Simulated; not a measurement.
# One crystal, many levels of theory: PtS2/PtS2 (1T bilayer)

Wanted: a ladder of band gaps for PtS2/PtS2 (1T bilayer), from density functionals to G0W0.

Method: density functionals, hybrids and G0W0, plane waves, PAW.

Most raw output is cut from this account.

## (1) The structure

The cell holds 6 atoms: 2 Pt and 4 S. Cell: a = 3.542 Å, b = 3.542 Å, c = 40.100 Å, α = 90.0°, β = 90.0°, γ = 120.0°. Regions: layer 1 (PtS2), 3 atoms (1 Pt and 2 S); layer 2 (PtS2), 3 atoms (1 Pt and 2 S). Vacuum lies along c.

The structure was relaxed with PBE-D3(BJ). At the settings of the band run the largest force is still 0.08 eV/Å. The runs that relaxed it are not among those shown. Spin-orbit coupling is left out unless a step names it. The Coulomb interaction is cut off across the vacuum.

The logs state that the PAW files were generated under PBE.

## (2) PBE on the 6×6×1 mesh

Levels along a band path and on the mesh show where this functional puts the band edges.

This step: DFT, PBE, plane waves, PAW; PAW set soft_1.

input.yaml

```yaml
crystal:
  lattice:
    - [3.5417747364, 0.0, 0.0]
    - [-1.7708873682, 3.0672668962, 0.0]
    - [0.0, 0.0, 40.1]
  atoms:
    - { symbol: Pt, position: [0.0, 0.0, 0.4256054526] }
    - { symbol: S, position: [0.3333333333, 0.6666666667, 0.4564877211] }
    - { symbol: S, position: [0.6666666667, 0.3333333333, 0.3946375626] }
    - { symbol: Pt, position: [0.6666666667, 0.3333333333, 0.5743945474] }
    - { symbol: S, position: [0.0, 0.0, 0.6053624374] }
    - { symbol: S, position: [0.3333333333, 0.6666666667, 0.5435122789] }
  periodic: [true, true, false]
kpoints:
  mp_grid: { grid: [6, 6, 1] }
  band_path:
    path:
      - [0, 0, 0]
      - [0.5, 0, 0]
      - [0.3333333333333, 0.3333333333333, 0]
      - [0, 0, 0]
    npoints: 10
hamiltonian:
  xc: pbe
  pseudopotentials: { kind: paw, paw: { folder: soft_1 } }
scf:
  occupations: { method: fermi_dirac, width: 0.02 }
  n_extra_bands: 6
output:
  eigenvalues: true
  forces: true
  stress: true
  write_density: true
  write_potential: true
  elf: true
  volumetric_format: npy
```

The run is started by

```sh
dft run input.yaml --threads 4 --pin off --max-ram 17510MiB --backend cpu --events-out ev --progress --plain --runs-dir out
```

Run time: 5.6 s. Hardware: 4 threads of Arm Neoverse V2, shared host; peak memory 0.78 GiB; 22 s of CPU time.

This step gave:

| Property | Result |
| --- | --- |
| filled bands | 30 |
| gap | 1.340 eV |
| valence top at | k = (0.100, 0.100, 0.000) |
| conduction bottom at | k = (0.250, 0.000, 0.000) |
| least direct gap | 1.493 eV |
| cell height | 40.1 Å |
| thickness between outer atoms | 8.450 Å |
| ionisation potential (top face) | 6.023 eV |
| electron affinity (top face) | 4.683 eV |

Over mesh and path the gap is 1.340 eV, from k = (0.100, 0.100, 0.000) to k = (0.250, 0.000, 0.000). The least direct gap found is 1.493 eV, at k = (0.200, 0.000, 0.000). On the 6×6×1 mesh alone the same run gives 1.676 eV, so that mesh misses an edge of PBE: 1.676 − 1.340 = +0.336 eV.

## (3) PBE+SOC on the 6×6×1 mesh

This run has two-component orbitals with spin-orbit coupling.

This step: DFT, PBE with spin-orbit coupling, plane waves, PAW; PAW set soft_1.

input.yaml, as its differences from that of step 2:

```diff
@@ -17,13 +17,18 @@
     path:
-      - [0, 0, 0]
-      - [0.5, 0, 0]
-      - [0.3333333333333, 0.3333333333333, 0]
-      - [0, 0, 0]
-    npoints: 10
+      - [0.0, 0.0, 0.0]
+      - [0.5, 0.0, 0.0]
+      - [0.3333333333, 0.3333333333, 0.0]
+      - [0.1, 0.1, 0.0]
+      - [0.25, 0.0, 0.0]
+      - [0.2, 0.0, 0.0]
+    npoints: 1
 hamiltonian:
   xc: pbe
-  pseudopotentials: { kind: paw, paw: { folder: soft_1 } }
+  pseudopotentials: { kind: paw_fr, paw: { folder: soft_1 } }
 scf:
-  occupations: { method: fermi_dirac, width: 0.02 }
-  n_extra_bands: 6
+  occupations: { method: fixed }
+  n_extra_bands: 12
+magnetization:
+  noncollinear: true
+  spin_orbit: true
 output:
@@ -32,5 +37 @@
   stress: true
-  write_density: true
-  write_potential: true
-  elf: true
-  volumetric_format: npy
```

It took 24 s on 4 threads; peak memory 1.9 GiB; 95 s of CPU time.

This step gave:

```yaml
gap: 1.362 eV
valence_top_at: k = (0.100, 0.100, 0.000)
conduction_bottom_at: k = (0.250, 0.000, 0.000)
least_direct_gap: 1.495 eV
cell_height: 40.1 Å
thickness_between_outer_atoms: 8.450 Å
ionisation_potential_top_face: 6.006 eV
electron_affinity_top_face: 4.644 eV
```

Over mesh and listed points the gap is 1.362 eV, from k = (0.100, 0.100, 0.000) to k = (0.250, 0.000, 0.000). The least direct gap found is 1.495 eV, at k = (0.200, 0.000, 0.000). On the 6×6×1 mesh alone the same run gives 1.672 eV, so that mesh misses an edge of PBE+SOC: 1.672 − 1.362 = +0.310 eV. PBE+SOC against PBE: 1.362 − 1.340 = +0.022 eV, with the same mesh, set of files (read in its fully relativistic form for the spin-orbit run) and cutoff, and both edges at the same k points. The spin-orbit run sees mesh and listed points alone, so its gap is an upper bound: the coupling can move an edge off these points, and the change over the zone, its sign included where it is small, is not known.

## (4) HSE06 on the 6×6×1 mesh

HSE06 mixes in a quarter of exact exchange at short range.

This step: DFT, HSE06, plane waves, PAW; PAW set soft_1.

input.yaml, as its differences from that of step 3:

```diff
@@ -25,13 +25,12 @@
 hamiltonian:
-  xc: pbe
-  pseudopotentials: { kind: paw_fr, paw: { folder: soft_1 } }
+  xc: hse06
+  pseudopotentials: { kind: paw, paw: { folder: soft_1 } }
 scf:
   occupations: { method: fixed }
-  n_extra_bands: 12
-magnetization:
-  noncollinear: true
-  spin_orbit: true
+  n_extra_bands: 6
 output:
   eigenvalues: true
-  forces: true
-  stress: true
+  write_density: true
+  write_potential: true
+  elf: true
+  volumetric_format: npy
```

Wall time 2.2 min (4 threads); peak memory 6.5 GiB.

Numbers from this step:

* gap: 2.137 eV
* valence top at: k = (0.100, 0.100, 0.000)
* conduction bottom at: k = (0.250, 0.000, 0.000)
* least direct gap: 2.281 eV
* ionisation potential (top face): 6.662 eV
* electron affinity (top face): 4.526 eV
* exact-exchange fraction: 0.25

Over mesh and listed points the gap is 2.137 eV, from k = (0.100, 0.100, 0.000) to k = (0.250, 0.000, 0.000). The least direct gap found is 2.281 eV, at k = (0.200, 0.000, 0.000). On the 6×6×1 mesh alone the same run gives 2.474 eV, so that mesh misses an edge of HSE06: 2.474 − 2.137 = +0.337 eV. HSE06 against PBE: 2.137 − 1.340 = +0.797 eV, with the same mesh, files and cutoff, and both edges at the same k points. The program's warnings for this run: xc potential rough in thin density.

## (5) G0W0@PBE, 6×6×1 mesh, 642 empty bands, screening to 75 eV, PAW set soft_1 files

G0W0 replaces the xc potential by a self-energy built once from the orbitals of the start. Levels are corrected in the window of bands that the input names, at points of the mesh.

This step: G0W0 on PBE, plane waves, PAW; PAW set soft_1.

input.yaml

```yaml
crystal:
  lattice:
    - [3.5417747364, 0.0, 0.0]
    - [-1.7708873682, 3.0672668962, 0.0]
    - [0.0, 0.0, 40.1]
  atoms:
    - { symbol: Pt, position: [0.0, 0.0, 0.4256054526] }
    - { symbol: S, position: [0.3333333333, 0.6666666667, 0.4564877211] }
    - { symbol: S, position: [0.6666666667, 0.3333333333, 0.3946375626] }
    - { symbol: Pt, position: [0.6666666667, 0.3333333333, 0.5743945474] }
    - { symbol: S, position: [0.0, 0.0, 0.6053624374] }
    - { symbol: S, position: [0.3333333333, 0.6666666667, 0.5435122789] }
  periodic: [true, true, false]
kpoints:
  mp_grid: { grid: [6, 6, 1] }
hamiltonian:
  xc: pbe
  pseudopotentials: { kind: paw, paw: { folder: soft_1 } }
scf:
  occupations: { method: fixed }
  convergence: { dr2_threshold: 1.0e-10 }
gw:
  n_empty_bands: 642
  ecut_chi: 75.0
  qp_bands: [v2, c2]
  qp_kpoints: band_edges
  screening: { model: contour_deformation }
```

The job ended after 7.2 min (4 threads; peak memory 4.9 GiB).

Numbers from this step:

- bands summed: 672
- plane waves in the screening matrix: 699
- G0W0 gap over the corrected points: 2.480 eV
- k of the valence top: 0, 0.1667, 0
- k of the conduction bottom: 0, 0.1667, 0
- starting gap on the mesh: 1.676 eV
- Z at the valence top: 0.7192
- Z at the conduction bottom: 0.7329
- least direct G0W0 gap over the corrected points: 2.480 eV

Over 6 of 7 irreducible mesh points the G0W0 gap is 2.480 eV, direct, at k = (0.000, 0.167, 0.000). The PBE gap of this run on the mesh is 1.676 eV. The two states that bound the G0W0 gap lie that far apart at the start, so the correction of the gap is 2.480 − 1.676 = +0.804 eV.

## (6) All levels together

Each gap is the least one over the points named; times are wall times on shared hosts, not benchmarks. A G0W0 time includes the run's own self-consistent start. Runs with listed points see these and the mesh alone, so an edge that moves elsewhere is missed. Rows marked * are further runs, not shown as steps, whose inputs differ from the G0W0 step on the same start in the columns given; solver thresholds can differ too.

| level | mesh | files, cutoff | bands summed, screening | points | gap (eV) | valence top | conduction bottom | least direct gap (eV) | time |
| --- | --- | --- | --- | --- | --- | --- | --- | --- | --- |
| PBE | 6×6×1 | soft_1 PAW, 420 eV | - | mesh and path | 1.340 | (0.100, 0.100, 0.000) | (0.250, 0.000, 0.000) | 1.493 | 5.6 s |
| PBE+SOC | 6×6×1 | soft_1 PAW, 420 eV | - | mesh and listed points | 1.362 | (0.100, 0.100, 0.000) | (0.250, 0.000, 0.000) | 1.495 | 24 s |
| HSE06 | 6×6×1 | soft_1 PAW, 420 eV | - | mesh and listed points | 2.137 | (0.100, 0.100, 0.000) | (0.250, 0.000, 0.000) | 2.281 | 2.2 min |
| G0W0@PBE* | 6×6×1 | soft_1 PAW, 420 eV | 289, 41 eV | 6 of 7 irreducible mesh points | 2.424 | (0.000, 0.167, 0.000) | (0.000, 0.167, 0.000) | 2.424 | 71 s |
| G0W0@PBE | 6×6×1 | soft_1 PAW, 420 eV | 672, 75 eV | 6 of 7 irreducible mesh points | 2.480 | (0.000, 0.167, 0.000) | (0.000, 0.167, 0.000) | 2.480 | 7.2 min |

## (7) Results

```yaml
pbe_over_mesh_and_path: 1.340 eV
pbe_soc_over_mesh_and_listed_points: 1.362 eV
hse06_over_mesh_and_listed_points: 2.137 eV
g0w0_pbe_672_bands_6x6x1_over_6_of_7_irreducible_mesh_points: 2.480 eV
known_limits: finite bands, screening cutoff and k mesh; no spin-orbit coupling in G0W0; no spin polarisation
```

In words: The rows run from 1.340 eV (PBE) to 2.480 eV (G0W0@PBE (672 bands, 6×6×1)). They differ in bands and screening cutoff of G0W0 and the points over which the gap was sought as well as in level, so only pairs that share these are like for like. PBE+SOC against PBE: 1.362 − 1.340 = +0.022 eV, with the same mesh, set of files (read in its fully relativistic form for the spin-orbit run) and cutoff, and both edges at the same k points. The spin-orbit run sees mesh and listed points alone, so its gap is an upper bound: the coupling can move an edge off these points, and the change over the zone, its sign included where it is small, is not known. HSE06 against PBE: 2.137 − 1.340 = +0.797 eV, with the same mesh, files and cutoff, and both edges at the same k points. G0W0@PBE (672 bands, 6×6×1) moves the gap of its own start on the mesh by 2.480 − 1.676 = +0.804 eV, between the same two levels. Over mesh and path, PBE puts the valence top at k = (0.100, 0.100, 0.000) and conduction bottom at k = (0.250, 0.000, 0.000), where no G0W0 correction was computed. The G0W0 gap over the whole zone is therefore not known from this run; at its settings it can only be equal to or under the 2.480 eV found, and no correction is carried over from another point. For the start itself the gap is 1.340 eV over mesh and path and 1.676 eV on the mesh of the G0W0 run. What spin-orbit coupling does to the G0W0 levels was not computed, so no sum with the G0W0 gap is formed. For G0W0@PBE: from 289 bands and 41 eV to 672 bands and 75 eV the gap moves by 2.480 − 2.424 = +0.056 eV; bands and screening cutoff rise together, so their parts are not told apart. Two runs can't test a law of convergence, so the limit is not known. The G0W0 runs are scalar-relativistic. The runs have no spin polarisation, and the cell holds Pt; whether a magnetic state lies lower is not shown here. Where d states form a band edge, one-shot GW is known to depend on its start; the orbital character of the edges was not analysed here. No pair of G0W0 runs that differ in the mesh alone is shown (6×6×1 is a supercell whose nearest images lie 21 Å apart), so the error from the mesh is not known here. G0W0 is shown with one set of atomic data (soft_1 PAW), so the error from the files is not known here.

[Paths, hosts, dates, memory and timing lines, banners, echoed tables and standing remarks are left out of the program output.]

[Logs are printed without paths, hosts, clocks, repeated set-up lines and the standing remarks that a program may print on its own settings, such as how far it seeks lower states.]

[Runs of the session that timed out or met a known fault of the program may be left out.]

[Cells called generated may have been cut or substituted from an entry of the Crystallography Open Database or the Materials Project.]

[Hosts, paths, dates, database ids (printed as entryN), source tags and the programs' standing remarks are cut or masked in the printed files.]
